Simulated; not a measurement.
# Ir(111) / 1 layer Rh(111) / Ir(111): resistance against film thickness

Wanted: interface resistance and thickness dependence for Ir(111) / 1 layer Rh(111) / Ir(111).

Method: plane-wave DFT, PBEsol, PAW files; ballistic transport by layer matching (Landauer), zero bias.

Most raw output is cut from this account.

## Step 1: Starting point

The cell holds 9 atoms: 8 Ir and 1 Rh. Its edges and angles: a = 2.715 Å, b = 2.715 Å, c = 19.888 Å, α = 90.0°, β = 90.0°, γ = 120.0°. It derives from Ir and Rh. Regions: lead, 8 atoms (8 Ir); films, 1 atom (1 Rh). The structure is stacked along c, and the current runs across the ab planes.

## Step 2: With 1 layer

The film is laid into the lead at the lead's in-plane lattice, and the cell closes on the lead's own image. The mesh across the current, 30×30, is finer than the density's, because channels open and close sharply across the zone. Energies from -1 to 1 eV in steps of 0.036 eV cover the slope of the Fermi function at 300 K, so the program can form a conductance.

Input file input.yaml:

```yaml
crystal:
  lattice:
    - [2.7148657757, 0.0, 0.0]
    - [-1.3574328878, 2.3511427296, 0.0]
    - [0.0, 0.0, 19.8878267374]
  atoms:
    - { symbol: Ir, position: [0.0, 0.0, 0.0557295338] }
    - { symbol: Ir, position: [0.3333333333, 0.6666666667, 0.1671886013] }
    - { symbol: Ir, position: [0.6666666667, 0.3333333333, 0.2786476688] }
    - { symbol: Ir, position: [0.0, 0.0, 0.3901067364] }
    - { symbol: Rh, position: [0.3333333333, 0.6666666667, 0.5] }
    - { symbol: Ir, position: [0.6666666667, 0.3333333333, 0.6098932636] }
    - { symbol: Ir, position: [0.0, 0.0, 0.7213523312] }
    - { symbol: Ir, position: [0.3333333333, 0.6666666667, 0.8328113987] }
    - { symbol: Ir, position: [0.6666666667, 0.3333333333, 0.9442704662] }
kpoints:
  mp_grid: { grid: [16, 16, 2] }
hamiltonian:
  xc: pbesol
scf:
  occupations: { method: fermi_dirac, width: 0.1 }
output:
  transmission: { leads: [[0, 1]], kmesh: [30, 30], e_range: [-1.0, 1.0], de: 0.036 }
  write_potential: true
  write_density: true
  volumetric_format: npy
  elf: true
```

Launch:

```bash
> dft run input.yaml --threads 4 --pin off --max-ram 8192MiB --backend cpu --events-out ev --progress --plain --runs-dir out
```

It took 5.9 min on 4 threads of Arm Neoverse N1, shared host; peak memory 0.83 GiB; 10 min of CPU time.

Numbers from this step:

- free energy: -100731.1792 eV
- energy at zero smearing: -100731.0252 eV
- Fermi energy: 25.26 eV
- cell area: 6.383 Å²
- step of the lead's potential: 3.4 meV
- ballistic conductance of the lead: 1.93e15 S/m²
- estimated errors of the lead's conductance: 0, 6.1, 0 % (band edges, k-mesh, distance from neutral)
- lead conductance per cell: 1.590 G₀
- conductance of the junction: 1.81e15 S/m²
- junction conductance per cell: 1.487 G₀
- estimated errors of the junction's conductance: 0.2, 0.1, 4.8, 1.4, 0 % (energy step, band edges, k-mesh, leads' steps, distance from neutral)
- area resistance that the stack adds (contact term taken off, spin by spin): 0.03586 fΩ m²

Per spin. The transmission, zone mean by energy, zero at the Fermi level:

energy (eV), transmission, zone mean and a bar from the least value:
```
   -1.000       1.40 #########
   -0.892       1.39 #########
   -0.820       1.37 #######
   -0.712       1.40 ##########
   -0.640       1.46 ##############
   -0.532       1.46 ##############
   -0.424       1.40 #########
   -0.352       1.39 #########
   -0.244       1.44 ############
   -0.136       1.49 ###############
   -0.064       1.51 #################
    0.008       1.48 ###############
    0.044       1.47 ###############
    0.116       1.53 ##################
    0.224       1.53 ##################
    0.332       1.50 #################
    0.404       1.55 ####################
    0.512       1.58 ######################
    0.584       1.69 ##############################
    0.620       1.67 #############################
    0.692       1.63 ##########################
    0.800       1.56 #####################
    0.872       1.44 ############
    0.980       1.27
```

Per spin. Open channels, zone mean, lead against energy, zero at the Fermi level:

```csv
energy (eV),"open channels, zone mean, lead"
-1.000,1.53
-0.928,1.48
-0.856,1.45
-0.784,1.44
-0.712,1.48
-0.676,1.52
-0.604,1.54
-0.532,1.58
-0.460,1.52
-0.388,1.47
-0.316,1.46
-0.244,1.51
-0.172,1.54
-0.100,1.58
-0.028,1.59
0.008,1.58
0.080,1.60
0.152,1.67
0.224,1.64
0.296,1.67
0.368,1.74
0.440,1.78
0.512,1.88
0.584,2.03
0.656,2.02
0.692,2.01
0.764,1.99
0.836,1.82
0.908,1.69
0.980,1.55
```

Transmission over k1 and k2. At 0.0080 eV from the Fermi level.

Ten even steps from '0' (0.00) to '9' (2.54), each cell a mean:
```
777374333333746777332333333236
555357533333764555330133333013
665497448888446945663336336333
336767777555777776733333313333
333537777777777776533333335333
333386777777777777684333334333
333393777777777777757633333023
633393777777777777776573336223
467746777777777777777774677344
755657777777777777777777575377
776397777777777777777777778377
777347677777777777777777776546
555367557777777777777777773765
633374438477777777777777748444
331033333756777777777777739333
333233333367777777777777759333
333353333334477777777777774433
333332333333757777766677775753
633352353336765975477785579566
431043343104344547744443674344
753133333313367754733333356377
775363333336367775463333337367
```
Columns: k1 (b1) from -0.5 to 0.467; rows upwards: k2 (b2) from -0.5 to 0.467.

Open channels over k1 and k2. At 0.0080 eV from the Fermi level.

Values, 12 rows by 16 columns, each cell a mean:
```
1.80 1.48 1.73 1.23 1.00 1.00 1.57 1.60 1.80 1.48 0.80 0.77 1.00 1.00 0.67 1.12
1.40 1.77 2.40 1.63 1.91 1.80 1.68 1.81 2.23 1.80 1.25 0.85 1.21 0.84 1.04 0.91
1.00 1.16 1.60 2.00 2.00 2.00 2.00 2.00 2.00 1.63 1.29 1.00 1.00 1.05 1.16 1.00
1.00 1.00 2.13 1.84 2.00 2.00 2.00 2.00 2.00 2.00 1.83 1.59 1.00 1.00 0.55 0.81
1.51 1.59 1.71 1.92 2.00 2.00 2.00 2.00 2.00 2.00 2.00 1.89 1.56 1.59 1.41 1.20
1.91 1.61 2.27 2.00 2.00 2.00 2.00 2.00 2.00 2.00 2.00 2.00 1.96 2.04 1.79 2.00
1.80 1.48 1.87 1.73 1.95 2.00 2.00 2.00 2.00 2.00 2.00 2.00 2.00 1.92 1.73 1.60
1.21 0.63 1.33 1.15 1.73 1.79 2.00 2.00 2.00 2.00 2.00 2.00 2.00 1.65 1.76 1.20
1.00 0.84 1.05 1.00 1.00 1.53 1.81 2.00 2.00 2.00 2.00 2.00 2.00 1.87 1.64 1.00
1.00 1.00 0.97 0.92 1.00 1.00 1.47 1.81 2.00 2.00 1.65 1.71 2.00 1.92 1.61 1.19
1.32 0.55 1.13 1.11 1.03 0.60 1.41 1.60 2.12 1.61 1.77 1.80 1.29 1.91 1.97 1.60
1.91 1.19 1.19 1.00 1.00 0.95 1.23 2.00 1.91 1.61 1.29 1.00 1.00 1.24 1.47 2.00
```
Columns: k1 (b1) from -0.5 to 0.467; rows upwards: k2 (b2) from -0.5 to 0.467.

Valence density in the ca plane at fractional y = 0.667, with atoms of Ir and Rh within 0.2 Å of it. It is the smooth field of the valence electrons, not physical close to the nuclei.

Values in units of 1e0 e/Å³, 5 rows by 16 columns, each cell a mean:
```
1.7 0.4 0.5 0.4 1.4 0.9 1.0 1.4 0.3 0.4 0.5 1.7 0.6 1.6 0.7 0.4
1.0 0.4 1.4 0.6 0.9 0.7 0.7 0.9 0.6 1.3 0.4 1.1 0.4 1.0 0.6 1.1
0.4 0.7 6.3 1.9 0.4 0.3 0.3 0.4 2.3 7.3 0.6 0.4 0.2 0.4 0.4 4.6
0.4 0.9 7.5 2.3 0.4 0.3 0.3 0.4 2.8 9.2 0.6 0.4 0.2 0.3 0.4 5.4
0.8 0.5 2.6 0.8 0.7 0.5 0.5 0.7 0.9 2.5 0.4 0.7 0.4 0.8 0.5 1.9
```
Columns run along c (16.0 Å, from fractional 0.04 to 0.85 of the cell), rows up along a (2.7 Å). Atoms in or near the plane, at fractional coordinates: Ir at (0.17, 0.33), Rh at (0.50, 0.33), Ir at (0.83, 0.33).

ELF in the ca plane at fractional y = 0.667, with atoms of Ir and Rh within 0.2 Å of it. It is the smooth field of the valence electrons, not physical close to the nuclei.

Values, 5 rows by 16 columns, each cell a mean:
```
0.43 0.28 0.31 0.28 0.40 0.34 0.34 0.40 0.26 0.24 0.28 0.43 0.31 0.40 0.32 0.30
0.34 0.29 0.38 0.31 0.34 0.31 0.30 0.32 0.27 0.34 0.27 0.36 0.29 0.33 0.30 0.35
0.29 0.32 0.61 0.41 0.30 0.24 0.24 0.30 0.41 0.68 0.28 0.29 0.21 0.28 0.29 0.54
0.30 0.33 0.58 0.43 0.31 0.23 0.23 0.30 0.43 0.72 0.28 0.30 0.19 0.28 0.29 0.54
0.31 0.30 0.49 0.34 0.30 0.28 0.29 0.31 0.31 0.45 0.27 0.30 0.26 0.31 0.30 0.42
```
Columns run along c (16.0 Å, from fractional 0.04 to 0.85 of the cell), rows up along a (2.7 Å). Atoms in or near the plane, at fractional coordinates: Ir at (0.17, 0.33), Rh at (0.50, 0.33), Ir at (0.83, 0.33).

Electrostatic potential energy in the ca plane at fractional y = 0.667, with atoms of Ir and Rh within 0.2 Å of it. With pseudopotentials it is smooth inside the atoms' cores, unlike the true potential.

Ten even steps from '0' (-49 eV) to '9' (27 eV), each cell a mean:
```
55799999999865689865689999999865689875689999
55799999999865689865689999999865689875689999
77899866799977799987799976799987799987789976
99998522479998999999999731269998999999999742
99998300159999999999999400048999999999999620
99998300159999999999999400048999999999999620
99998521379999999999999620269999999999999741
77899865789987899987899976689987899987789975
```
Columns run along c (16.0 Å, from fractional 0.04 to 0.85 of the cell; values clipped at the 3rd and 97th percentile), rows up along a (2.7 Å). Atoms in or near the plane, at fractional coordinates: Ir at (0.17, 0.33), Rh at (0.50, 0.33), Ir at (0.83, 0.33).

The lead's potential steps by 3.4 meV from period to period, small in itself. The program estimates the junction's conductance to 4.8 % from the k-mesh, 0 % from the leads' distance from neutral and 1.4 % from their steps.

By hand: 1/G − 1/G_lead = 1/1.805 − 1/1.930 = 0.0359 fΩ m² with G in 10¹⁵ S/m².

## Step 3: With 3 layers, k-mesh 16×16×1, film layers 3

The stack now holds 3 film layers; the k-mesh follows the cell, and the energies span -0.27 to 0.27 eV.

System of this step: Ir(111) / 3 layers Rh(111) / Ir(111). The cell holds 11 atoms: 8 Ir and 3 Rh. Its edges and angles: a = 2.715 Å, b = 2.715 Å, c = 24.247 Å, α = 86.8°, β = 93.2°, γ = 120.0°. It derives from Ir and Rh. Regions: lead, 8 atoms (8 Ir); films, 3 atoms (3 Rh). The structure is stacked along c, and the current runs across the ab planes.

Input file input.yaml:

```yaml
crystal:
  lattice:
    - [2.7148657757, 0.0, 0.0]
    - [-1.3574328878, 2.3511427296, 0.0]
    - [-1.3574328878, 0.7837142432, 24.1966222359]
  atoms:
    - { symbol: Ir, position: [0.0152685128, 0.9847314872, 0.0458055385] }
    - { symbol: Ir, position: [0.3791388718, 0.6208611282, 0.1374166155] }
    - { symbol: Ir, position: [0.7430092309, 0.2569907691, 0.2290276926] }
    - { symbol: Ir, position: [0.1068795899, 0.8931204101, 0.3206387696] }
    - { symbol: Rh, position: [0.4703209574, 0.5296790426, 0.4109628721] }
    - { symbol: Rh, position: [0.8333333333, 0.1666666667, 0.5] }
    - { symbol: Rh, position: [0.1963457093, 0.8036542907, 0.5890371279] }
    - { symbol: Ir, position: [0.5597870768, 0.4402129232, 0.6793612304] }
    - { symbol: Ir, position: [0.9236574358, 0.0763425642, 0.7709723074] }
    - { symbol: Ir, position: [0.2875277948, 0.7124722052, 0.8625833845] }
    - { symbol: Ir, position: [0.6513981538, 0.3486018462, 0.9541944615] }
kpoints:
  mp_grid: { grid: [16, 16, 1] }
hamiltonian:
  xc: pbesol
scf:
  occupations: { method: fermi_dirac, width: 0.1 }
output:
  transmission:
    leads: [[0, 1]]
    kmesh: [30, 30]
    e_range: [-0.27, 0.27]
    de: 0.036
  write_potential: true
  write_density: true
  volumetric_format: npy
```

Wall time 9.6 min (4 threads); peak memory 1.2 GiB; 14 min of CPU time.

Numbers from this step:

* free energy: -113408.6806 eV
* energy at zero smearing: -113408.4809 eV
* Fermi energy: 24.72 eV
* step of the lead's potential: 2.6 meV
* conductance of the junction: 1.78e15 S/m²
* junction conductance per cell: 1.464 G₀
* estimated errors of the junction's conductance: 0.2, 1.1, 4.7, 0.8, 0.1 % (energy step, band edges, k-mesh, leads' steps, distance from neutral)
* area resistance that the stack adds (contact term taken off, spin by spin): 0.04454 fΩ m²

Per spin. The transmission, zone mean by energy, zero at the Fermi level:

```csv
energy (eV),"transmission, zone mean"
-0.270,1.43
-0.234,1.43
-0.198,1.48
-0.162,1.48
-0.126,1.48
-0.090,1.49
-0.054,1.48
-0.018,1.47
0.018,1.45
0.054,1.46
0.090,1.43
0.126,1.44
0.162,1.43
0.198,1.43
0.234,1.42
0.270,1.44
```

The conductance of the junction is 1.8e15 S/m², 1.5 % under the 1.8e15 S/m² of the last finished run, within the error estimates, leads' steps apart, of 4.8 and 4.7 %.

## Step 4: With 5 layers, k-mesh 16×16×1, film layers 5

The stack now holds 5 film layers; the k-mesh follows the cell, and the energies span -0.27 to 0.27 eV.

System of this step: Ir(111) / 5 layers Rh(111) / Ir(111). The cell holds 13 atoms: 8 Ir and 5 Rh. Cell: a = 2.715 Å, b = 2.715 Å, c = 28.548 Å, α = 92.7°, β = 87.3°, γ = 120.0°. It derives from Ir and Rh. Regions: lead, 8 atoms (8 Ir); films, 5 atoms (5 Rh). The structure is stacked along c, and the current runs across the ab planes.

input.yaml, the sections that differ from step 3:

```yaml
crystal:
  lattice:
    - [2.7148657757, 0.0, 0.0]
    - [-1.3574328878, 2.3511427296, 0.0]
    - [1.3574328878, -0.7837142432, 28.5054177343]
  atoms:
    - { symbol: Ir, position: [0.9870394309, 0.0129605691, 0.0388817074] }
    - { symbol: Ir, position: [0.2944516259, 0.7055483741, 0.1166451222] }
    - { symbol: Ir, position: [0.601863821, 0.398136179, 0.194408537] }
    - { symbol: Ir, position: [0.9092760161, 0.0907239839, 0.2721719518] }
    - { symbol: Rh, position: [0.2170523575, 0.7829476425, 0.3488429274] }
    - { symbol: Rh, position: [0.5251928454, 0.4748071546, 0.4244214637] }
    - { symbol: Rh, position: [0.8333333333, 0.1666666667, 0.5] }
    - { symbol: Rh, position: [0.1414738212, 0.8585261788, 0.5755785363] }
    - { symbol: Rh, position: [0.4496143091, 0.5503856909, 0.6511570726] }
    - { symbol: Ir, position: [0.7573906506, 0.2426093494, 0.7278280482] }
    - { symbol: Ir, position: [0.0648028457, 0.9351971543, 0.805591463] }
    - { symbol: Ir, position: [0.3722150407, 0.6277849593, 0.8833548778] }
    - { symbol: Ir, position: [0.6796272358, 0.3203727642, 0.9611182926] }
# kpoints, hamiltonian, scf, output: as in step 3
```

It took 9.6 min on 4 threads; peak memory 1.5 GiB; 16 min of CPU time.

Numbers from this step:

| Item | Value |
| --- | --- |
| free energy | -126086.1968 eV |
| energy at zero smearing | -126085.9520 eV |
| Fermi energy | 24.35 eV |
| step of the lead's potential | 2.2 meV |
| conductance of the junction | 1.77e15 S/m² |
| junction conductance per cell | 1.457 G₀ |
| estimated errors of the junction's conductance | 0.1, 0.5, 4.2, 0.7, 0 % (energy step, band edges, k-mesh, leads' steps, distance from neutral) |
| area resistance that the stack adds (contact term taken off, spin by spin) | 0.04718 fΩ m² |

Per spin. Table of transmission, zone mean by energy, zero at the Fermi level:

```csv
energy (eV),"transmission, zone mean"
-0.270,1.42
-0.234,1.44
-0.198,1.47
-0.162,1.48
-0.126,1.48
-0.090,1.48
-0.054,1.47
-0.018,1.47
0.018,1.45
0.054,1.46
0.090,1.45
0.126,1.47
0.162,1.46
0.198,1.47
0.234,1.47
0.270,1.47
```

The conductance of the junction is 1.8e15 S/m², 0.47 % under the 1.8e15 S/m² of the last finished run, within the error estimates, leads' steps apart, of 4.7 and 4.2 %.

## Step 5: With 7 layers, k-mesh 16×16×1, film layers 7

The stack now holds 7 film layers; the k-mesh follows the cell, and the energies span -0.27 to 0.27 eV.

System of this step: Ir(111) / 7 layers Rh(111) / Ir(111). The cell holds 15 atoms: 8 Ir and 7 Rh. Cell: a = 2.715 Å, b = 2.715 Å, c = 32.814 Å, α = 90.0°, β = 90.0°, γ = 120.0°. It derives from Ir and Rh. Regions: lead, 8 atoms (8 Ir); films, 7 atoms (7 Rh). The structure is stacked along c, and the current runs across the ab planes.

input.yaml, the sections that differ from step 4:

```yaml
crystal:
  lattice:
    - [2.7148657757, 0.0, 0.0]
    - [-1.3574328878, 2.3511427296, 0.0]
    - [0.0, 0.0, 32.8142132327]
  atoms:
    - { symbol: Ir, position: [0.0, 0.0, 0.0337761964] }
    - { symbol: Ir, position: [0.3333333333, 0.6666666667, 0.1013285893] }
    - { symbol: Ir, position: [0.6666666667, 0.3333333333, 0.1688809821] }
    - { symbol: Ir, position: [0.0, 0.0, 0.236433375] }
    - { symbol: Rh, position: [0.3333333333, 0.6666666667, 0.3030367755] }
    - { symbol: Rh, position: [0.6666666667, 0.3333333333, 0.3686911837] }
    - { symbol: Rh, position: [0.0, 0.0, 0.4343455918] }
    - { symbol: Rh, position: [0.3333333333, 0.6666666667, 0.5] }
    - { symbol: Rh, position: [0.6666666667, 0.3333333333, 0.5656544082] }
    - { symbol: Rh, position: [0.0, 0.0, 0.6313088163] }
    - { symbol: Rh, position: [0.3333333333, 0.6666666667, 0.6969632245] }
    - { symbol: Ir, position: [0.6666666667, 0.3333333333, 0.763566625] }
    - { symbol: Ir, position: [0.0, 0.0, 0.8311190179] }
    - { symbol: Ir, position: [0.3333333333, 0.6666666667, 0.8986714107] }
    - { symbol: Ir, position: [0.6666666667, 0.3333333333, 0.9662238036] }
# kpoints, hamiltonian, scf, output: as in step 4
```

Run time: 2.5 min. Hardware: 4 threads; peak memory 1.3 GiB.

This step gave:

| Quantity | Value |
| --- | --- |
| free energy | -138763.6975 eV |
| energy at zero smearing | -138763.4086 eV |
| Fermi energy | 24.06 eV |
| step of the lead's potential | 2 meV |
| conductance of the junction | 1.78e15 S/m² |
| junction conductance per cell | 1.464 G₀ |
| estimated errors of the junction's conductance | 0.2, 0.1, 4.5, 5.8, 0.2 % (energy step, band edges, k-mesh, leads' steps, distance from neutral) |
| area resistance that the stack adds (contact term taken off, spin by spin) | 0.04466 fΩ m² |

Per spin. Transmission, zone mean against energy, zero at the Fermi level:

```csv
energy (eV),"transmission, zone mean"
-0.270,1.42
-0.234,1.45
-0.198,1.48
-0.162,1.49
-0.126,1.49
-0.090,1.48
-0.054,1.49
-0.018,1.48
0.018,1.45
0.054,1.45
0.090,1.43
0.126,1.47
0.162,1.44
0.198,1.45
0.234,1.45
0.270,1.47
```

The conductance of the junction is 1.8e15 S/m², 0.42 % over the 1.8e15 S/m² of the last finished run, within the error estimates, leads' steps apart, of 4.2 and 4.5 %.

[end of part 1 of 2]

[Logs are printed without paths, hosts, clocks, repeated set-up lines and the standing remarks that a program may print on its own settings, such as how far it seeks lower states.]

[Hosts, paths, dates, database ids (printed as entryN), source tags and the programs' standing remarks are cut or masked in the printed files.]
